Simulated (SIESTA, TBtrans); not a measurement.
# Transport through 5 atomic layers of ZnSe(001), Se-terminated, between Al(100) leads (relaxed at zero bias, lead layers held), first of a series, part 3 of 4

Aim: the trend of the conductance over a series that starts from 5 atomic layers of ZnSe(001), Se-terminated, between Al(100) leads (relaxed at zero bias, lead layers held). The current runs along the third cell vector; the first and last atoms are layers of the leads.

SIESTA 5.4.2 and TBtrans 5.4.2; PBE, numerical atomic orbitals (DZP), PseudoDojo norm-conserving files converted to PSML; Green functions with half-infinite leads (the session's first sound run).

So far, conductance (G₀): step 5 (T(E) at 0 V, 31 atoms, case layers 5) 0.178. Also open channels of the lead: step 5 3.17.

## 6. Self-consistent junction, 0 V, 35 atoms, case layers 9

This step: PBE, numerical atomic orbitals (DZP), PseudoDojo norm-conserving files converted to PSML; periodic run of the junction (SIESTA 5.4.2).

System of this step: 9 atomic layers of ZnSe(001), Se-terminated, between Al(100) leads as built, then relaxed. The cell holds 35 atoms: 26 Al, 5 Se and 4 Zn. Its edges and angles: a = 4.040 Å, b = 4.040 Å, c = 38.680 Å, α = 90.0°, β = 90.0°, γ = 90.0°. Regions: left electrode layer, 8 atoms (8 Al); scattering region, 19 atoms (10 Al, 5 Se and 4 Zn); right electrode layer, 8 atoms (8 Al). The structure's axis is c.

Changed here: layers 9.

Contents of DEV.fdf:

```
SystemLabel DEV
NumberOfAtoms 35
NumberOfSpecies 3
%block ChemicalSpeciesLabel
  1 13 Al
  2 34 Se
  3 30 Zn
%endblock ChemicalSpeciesLabel
LatticeConstant 1.0 Ang
%block LatticeVectors
  4.040000 0.000000 0.000000
  0.000000 4.040000 0.000000
  0.000000 0.000000 38.679677
%endblock LatticeVectors
AtomicCoordinatesFormat Ang
%block AtomicCoordinatesAndAtomicSpecies
  0.000000 0.000000 1.010000 1
  2.020000 2.020000 1.010000 1
  2.020000 0.000000 3.030000 1
  0.000000 2.020000 3.030000 1
  0.000000 0.000000 5.050000 1
  2.020000 2.020000 5.050000 1
  2.020000 0.000000 7.070000 1
  0.000000 2.020000 7.070000 1
  0.000000 0.000000 8.936206 1
  2.020000 2.020000 9.006179 1
  2.020000 -0.000000 10.754572 1
  -0.000000 2.020000 10.907935 1
  0.000000 0.000000 12.765405 2
  2.020000 -0.000000 14.219784 3
  2.020000 2.020000 15.591044 2
  0.000000 2.020000 16.966042 3
  -0.000001 -0.000000 18.319155 2
  2.019999 0.000001 19.675049 3
  2.020000 2.020001 21.047330 2
  0.000000 2.020000 22.427480 3
  -0.000000 -0.000000 23.888140 2
  2.020000 0.000000 25.762378 1
  0.000000 2.020000 25.922115 1
  -0.000000 -0.000000 27.766971 1
  2.020000 2.020000 27.690388 1
  2.020000 -0.000000 29.694415 1
  -0.000000 2.020000 29.690191 1
  0.000000 0.000000 31.609677 1
  2.020000 2.020000 31.609677 1
  2.020000 0.000000 33.629677 1
  0.000000 2.020000 33.629677 1
  0.000000 0.000000 35.649677 1
  2.020000 2.020000 35.649677 1
  2.020000 0.000000 37.669677 1
  0.000000 2.020000 37.669677 1
%endblock AtomicCoordinatesAndAtomicSpecies
XC.Functional GGA
XC.Authors PBE
PAO.BasisSize DZP
PAO.EnergyShift 0.01 Ry
PAO.SplitNorm 0.15
Mesh.Cutoff 300 Ry
ElectronicTemperature 300 K
Spin non-polarized
MaxSCFIterations 200
SCF.MustConverge true
SCF.DM.Tolerance 0.0001
SCF.H.Tolerance 0.001 eV
SCF.Mixer.Method Pulay
SCF.Mixer.Weight 0.05
SCF.Mixer.History 10
WriteMullikenPop 1
%block kgrid.MonkhorstPack
  6 0 0 0.0
  0 6 0 0.0
  0 0 2 0.0
%endblock kgrid.MonkhorstPack
%block TS.Elecs
  Left
  Right
%endblock TS.Elecs
%block TS.Elec.Left
  HS ELEC.TSHS
  DM-init bulk
  chemical-potential Left
  semi-inf-direction -A3
  electrode-position 1
  bulk true
  Eta 0.0001 eV
  Out-of-core true
  tbt.Out-of-core false
%endblock TS.Elec.Left
%block TS.Elec.Right
  HS ELEC.TSHS
  DM-init bulk
  chemical-potential Right
  semi-inf-direction +A3
  electrode-position end -1
  bulk true
  Eta 0.0001 eV
  Out-of-core true
  tbt.Out-of-core false
%endblock TS.Elec.Right
%block TS.ChemPots
  Left
  Right
%endblock TS.ChemPots
%block TS.ChemPot.Left
  mu V/2
  contour.eq
    begin
      C-Left
      T-Left
    end
%endblock TS.ChemPot.Left
%block TS.Contour.C-Left
  part circle
  from -150.0 eV + V/2 to -10 kT + V/2
  points 40
  method g-legendre
%endblock TS.Contour.C-Left
%block TS.Contour.T-Left
  part tail
  from prev to inf
  points 10
  method g-fermi
%endblock TS.Contour.T-Left
%block TS.ChemPot.Right
  mu -V/2
  contour.eq
    begin
      C-Right
      T-Right
    end
%endblock TS.ChemPot.Right
%block TS.Contour.C-Right
  part circle
  from -150.0 eV - V/2 to -10 kT - V/2
  points 40
  method g-legendre
%endblock TS.Contour.C-Right
%block TS.Contour.T-Right
  part tail
  from prev to inf
  points 10
  method g-fermi
%endblock TS.Contour.T-Right
TS.Elecs.Neglect.Principal true
TS.Contours.Eq.Pole 2.5 eV
%block TS.Contours.nEq
  neq
%endblock TS.Contours.nEq
%block TS.Contour.nEq.neq
  part line
  from -|V|/2 - 5 kT to |V|/2 + 5 kT
  delta 0.02 eV
  method mid-rule
%endblock TS.Contour.nEq.neq
Diag.ParallelOverK true
SaveElectrostaticPotential true
DM.UseSaveDM true
SolutionMethod diagon
TS.HS.Save true
```

Run with:

```bash
$ OMP_NUM_THREADS=1 mpirun -n 8 siesta DEV.fdf > s1.scf0.out
```

Log:

```text
[...]
initatomlists: Number of atoms, orbitals, and projectors:     35   504   630
siesta: k-grid: Number of k-points = 46
Attempting to read DM from file... Failed...
InitMesh: MESH = 48 x 48 x 432 = 995328
[...]
iscf     Eharris(eV)        E_KS(eV)     FreeEng(eV)     dDmax    Ef(eV) dHmax(eV)
[...]
scf:   79   -40873.624601   -40873.624600   -40873.653550  0.000072 -3.639206  0.003177
   scf:   80   -40873.624601   -40873.624600   -40873.653550  0.000055 -3.639149  0.002461
   scf:   81   -40873.624602   -40873.624601   -40873.653551  0.000103 -3.639278  0.001170
   scf:   82   -40873.624602   -40873.624602   -40873.653552  0.000039 -3.639272  0.000914
[...]
SCF Convergence by DM+H criterion
max |DM_out - DM_in|         :     0.0000393884
max |H_out - H_in|      (eV) :     0.0009143311
SCF cycle converged after 82 iterations
siesta:         Total =  -40873.624602
siesta:         Fermi =      -3.639272
Job completed
```

Wall time 14 min (8 MPI ranks of Arm Neoverse N1, shared host); peak memory 3 GiB.

Numbers from this step:

```
free energy  : -40873.6536 eV
Fermi energy : -3.639 eV
orbitals     : 504
lead step    : -0.06322 eV
```

Counted from each run's Fermi level, the end layer's on-site energies lie 0.063 eV from those of the bulk electrode, a step that scatters a little. The largest force on an atom between the electrode layers is 0.50 eV/Å.

## 7. T(E) at 0 V, 35 atoms, case layers 9

This step: PBE, numerical atomic orbitals (DZP), PseudoDojo norm-conserving files converted to PSML; Hamiltonian of the periodic cell between leads' self-energies (TBtrans 5.4.2).

Contents of TBT.fdf:

```
TS.Voltage 0 eV
TBT.HS DEV.TSHS
%block TBT.k
  12 0 0 0.0
  0 12 0 0.0
  0 0 1 0.0
%endblock TBT.k
%block TBT.Contour.line
  from -1.02 eV to 1.02 eV
  delta 0.04 eV
  method mid-rule
%endblock TBT.Contour.line
TBT.T.Bulk true
TBT.DOS.Gf true
TBT.T.Eig 0
TBT.Elecs.Eta 0.0001 eV
%include DEV.fdf
```

Run with:

```bash
$ OMP_NUM_THREADS=1 mpirun -n 8 tbtrans TBT.fdf > s1.tbt0.out
```

Log:

```text
[set-up: chosen lines alone; mixer, timer, moment and ruler lines and repeats of a warning are left out throughout]
                           *  WELCOME TO TBtrans  *
reinit: Reading from file TBT.fdf
reinit: System Label: DEV
tbt: Number of transport k-points = 74
tbt: Electronic temperature (reference)             =  300.0000 K
tbt: No applied bias
tbt:           >> Electrodes <<
tbt: >> Left
tbt:   Chemical shift                               =    0.000000 eV
tbt:   Electronic temperature                       =  300.000000 K
[...]
tbt:   Electronic temperature                       =  300.000000 K
tbt:   Electrode self-energy imaginary Eta          =  0.1000E-03 eV
ts:              >> TBtrans contour <<
 Left principal cell is perfect!
 Right principal cell is perfect!
Region (19): [A]-device
  [ 9 -- 27 ]
  [ 1 -- 8 ]
  [ 9 -- 14 ]
  [ 28 -- 35 ]
  [ 21 -- 27 ]
Region (4): [TRI] device region
tbt: [memory] sum of electrode and sparse: 22.425 MB
tbt: Estimated file size of DEV.TBT.nc: 7.308 MB
[...]
Currents (ensure entire Fermi function window):
Left -> Right, V [V] / I [A]:  0.00000     V /  0.00000     A
Left -> Right, V [V] / P [W]:  0.00000     V /  0.00000     W
```

Wall time 2.1 min (8 MPI ranks); peak memory 0.51 GiB.

One spin. Transmission against energy, zero at the Fermi level:

energy (eV), transmission and a bar:
```
   -1.000     0.0110 ##
   -0.960     0.0102 ##
   -0.880     0.0088 #
   -0.840     0.0083 #
   -0.800     0.0092 #
   -0.720     0.0072 
   -0.680     0.0072 
   -0.640     0.0086 #
   -0.560     0.0065 
   -0.520     0.0094 #
   -0.440     0.0240 #########
   -0.400     0.0227 ########
   -0.360     0.0329 ##############
   -0.280     0.0160 #####
   -0.240     0.0117 ###
   -0.200     0.0097 ##
   -0.120     0.0090 #
   -0.080     0.0254 ##########
   -0.040     0.0178 ######
    0.000     0.0093 #
    0.040     0.0085 #
    0.080     0.0083 #
    0.120     0.0075 #
    0.200     0.0294 ############
    0.240     0.0324 #############
    0.280     0.0184 ######
    0.360     0.0126 ###
    0.400     0.0138 ####
    0.440     0.0159 #####
    0.520     0.0241 #########
    0.560     0.0258 ##########
    0.640     0.0320 #############
    0.680     0.0334 ##############
    0.720     0.0358 ###############
    0.760     0.0401 #################
    0.800     0.0210 #######
    0.840     0.0287 ###########
    0.880     0.0508 #######################
    0.960     0.0649 ##############################
    1.000     0.0617 ############################
```

The conductance is 0.0119 G0, 0.067 times that of the case layers 5. That is a thermal mean; T at the Fermi level itself gives 0.00935 G0. Per area that is a resistance of 0.176 Ω µm².

## 8. T(E) at 0 V, 39 atoms, case layers 13

System of this step: 13 atomic layers of ZnSe(001), Se-terminated, between Al(100) leads as built, then relaxed. The cell holds 39 atoms: 26 Al, 7 Se and 6 Zn. Its edges and angles: a = 4.040 Å, b = 4.040 Å, c = 44.444 Å, α = 90.0°, β = 90.0°, γ = 90.0°. Regions: left electrode layer, 8 atoms (8 Al); scattering region, 23 atoms (10 Al, 7 Se and 6 Zn); right electrode layer, 8 atoms (8 Al). The structure's axis is c.

Changed here: layers 13. The self-consistent run for this step, of the same form as before, is left out; it ended after 55 cycles.

TBT.fdf is that of step 7.

Run with:

```bash
$ OMP_NUM_THREADS=1 mpirun -n 8 tbtrans TBT.fdf > s2.tbt0.out
```

Log:

```text
[set-up: chosen lines alone; mixer, timer, moment and ruler lines and repeats of a warning are left out throughout]
                           *  WELCOME TO TBtrans  *
reinit: Reading from file TBT.fdf
reinit: System Label: DEV
tbt: Number of transport k-points = 74
tbt: Electronic temperature (reference)             =  300.0000 K
tbt: No applied bias
tbt:           >> Electrodes <<
tbt: >> Left
tbt:   Chemical shift                               =    0.000000 eV
tbt:   Electronic temperature                       =  300.000000 K
[...]
tbt:   Electronic temperature                       =  300.000000 K
tbt:   Electrode self-energy imaginary Eta          =  0.1000E-03 eV
ts:              >> TBtrans contour <<
 Left principal cell is perfect!
 Right principal cell is perfect!
Region (23): [A]-device
  [ 9 -- 31 ]
  [ 1 -- 8 ]
  [ 9 -- 14 ]
  [ 32 -- 39 ]
  [ 25 -- 31 ]
Region (5): [TRI] device region
tbt: [memory] sum of electrode and sparse: 23.081 MB
tbt: Estimated file size of DEV.TBT.nc: 8.373 MB
[...]
Currents (ensure entire Fermi function window):
Left -> Right, V [V] / I [A]:  0.00000     V /  0.00000     A
Left -> Right, V [V] / P [W]:  0.00000     V /  0.00000     W
```

Wall time 2.1 min (8 MPI ranks); peak memory 0.5 GiB.

One spin. Transmission against energy, zero at the Fermi level:

| energy (eV) | transmission |
| --- | --- |
| -1.000 | 0.00134 |
| -0.960 | 0.00127 |
| -0.880 | 0.00109 |
| -0.840 | 0.00101 |
| -0.800 | 9.6e-4 |
| -0.720 | 6.4e-4 |
| -0.680 | 5.9e-4 |
| -0.640 | 6.8e-4 |
| -0.560 | 6.5e-4 |
| -0.520 | 0.00131 |
| -0.440 | 0.00650 |
| -0.400 | 0.00528 |
| -0.360 | 0.00380 |
| -0.280 | 0.00234 |
| -0.240 | 0.00202 |
| -0.200 | 0.00188 |
| -0.120 | 0.00183 |
| -0.080 | 0.00244 |
| -0.040 | 0.00306 |
| 0.000 | 0.00321 |
| 0.040 | 0.00404 |
| 0.080 | 0.00526 |
| 0.120 | 0.00702 |
| 0.200 | 0.0140 |
| 0.240 | 0.00742 |
| 0.280 | 0.00474 |
| 0.360 | 0.00993 |
| 0.400 | 0.0141 |
| 0.440 | 0.0140 |
| 0.520 | 0.0222 |
| 0.560 | 0.0280 |
| 0.600 | 0.0312 |
| 0.640 | 0.0297 |
| 0.680 | 0.0249 |
| 0.720 | 0.0194 |
| 0.800 | 0.0178 |
| 0.840 | 0.0393 |
| 0.880 | 0.0486 |
| 0.960 | 0.0487 |
| 1.000 | 0.0492 |

The conductance is 0.00348 G0, 0.020 times that of the case layers 5. The thermopower is negative, since T(E) rises through the Fermi level. A single transverse k-point gives 68 % of T at the Fermi level, so the value hangs on the mesh. Per area that is a resistance of 0.605 Ω µm².

## 9. T(E) at 0 V, 43 atoms, case layers 17

System of this step: 17 atomic layers of ZnSe(001), Se-terminated, between Al(100) leads as built, then relaxed. The cell holds 43 atoms: 26 Al, 9 Se and 8 Zn. Its edges and angles: a = 4.040 Å, b = 4.040 Å, c = 50.208 Å, α = 90.0°, β = 90.0°, γ = 90.0°. Regions: left electrode layer, 8 atoms (8 Al); scattering region, 27 atoms (10 Al, 9 Se and 8 Zn); right electrode layer, 8 atoms (8 Al). The structure's axis is c.

Changed here: layers 17. The self-consistent run for this step, of the same form as before, is left out; it ended after 51 cycles.

TBT.fdf is that of step 8.

Run with:

```bash
$ OMP_NUM_THREADS=1 mpirun -n 8 tbtrans TBT.fdf > s3.tbt0.out
```

Log:

```text
[set-up: chosen lines alone; mixer, timer, moment and ruler lines and repeats of a warning are left out throughout]
                           *  WELCOME TO TBtrans  *
reinit: Reading from file TBT.fdf
reinit: System Label: DEV
tbt: Number of transport k-points = 74
tbt: Electronic temperature (reference)             =  300.0000 K
tbt: No applied bias
tbt:           >> Electrodes <<
tbt: >> Left
tbt:   Chemical shift                               =    0.000000 eV
tbt:   Electronic temperature                       =  300.000000 K
[...]
tbt:   Electronic temperature                       =  300.000000 K
tbt:   Electrode self-energy imaginary Eta          =  0.1000E-03 eV
ts:              >> TBtrans contour <<
 Left principal cell is perfect!
 Right principal cell is perfect!
Region (27): [A]-device
  [ 9 -- 35 ]
  [ 1 -- 8 ]
  [ 9 -- 14 ]
  [ 36 -- 43 ]
  [ 29 -- 35 ]
Region (6): [TRI] device region
tbt: [memory] sum of electrode and sparse: 23.769 MB
tbt: Estimated file size of DEV.TBT.nc: 9.439 MB
[...]
Currents (ensure entire Fermi function window):
Left -> Right, V [V] / I [A]:  0.00000     V /  0.00000     A
Left -> Right, V [V] / P [W]:  0.00000     V /  0.00000     W
```

Elapsed: 2.1 min, on 8 MPI ranks; peak memory 0.52 GiB.

One spin. The transmission by energy, zero at the Fermi level:

energy (eV), transmission and a bar:
```
   -1.000     0.0003 
   -0.960     0.0002 
   -0.880     0.0002 
   -0.840     0.0002 
   -0.800     0.0002 
   -0.720     0.0002 
   -0.680     0.0002 
   -0.640     0.0002 
   -0.560     0.0002 
   -0.520     0.0002 
   -0.440     0.0011 #
   -0.400     0.0010 
   -0.360     0.0008 
   -0.280     0.0006 
   -0.240     0.0007 
   -0.200     0.0007 
   -0.120     0.0012 #
   -0.080     0.0017 #
   -0.040     0.0027 ##
    0.000     0.0043 ##
    0.040     0.0066 ####
    0.080     0.0069 ####
    0.120     0.0038 ##
    0.200     0.0027 #
    0.240     0.0023 #
    0.280     0.0033 ##
    0.360     0.0092 #####
    0.400     0.0142 ########
    0.440     0.0235 ##############
    0.480     0.0293 #################
    0.520     0.0254 ###############
    0.560     0.0202 ############
    0.640     0.0184 ###########
    0.680     0.0191 ###########
    0.720     0.0197 ############
    0.800     0.0504 ##############################
    0.840     0.0296 ##################
    0.880     0.0243 ##############
    0.960     0.0416 #########################
    1.000     0.0451 ###########################
```

The conductance is 0.00431 G0, 0.024 times that of the case layers 5. A single transverse k-point gives 95 % of T at the Fermi level, so the value hangs on the mesh. Per area that is a resistance of 0.489 Ω µm².

(Part 3 of 4 ends here.)

[Logs are printed without paths, hosts, clocks, repeated set-up lines and the standing remarks that a program may print on its own settings, such as how far it seeks lower states.]

[Hosts, paths, dates, database ids (printed as entryN), source tags and the programs' standing remarks are cut or masked in the printed files.]

[The hand estimate by Mott's formula is printed only where it lies within 25 % of the full integral.]
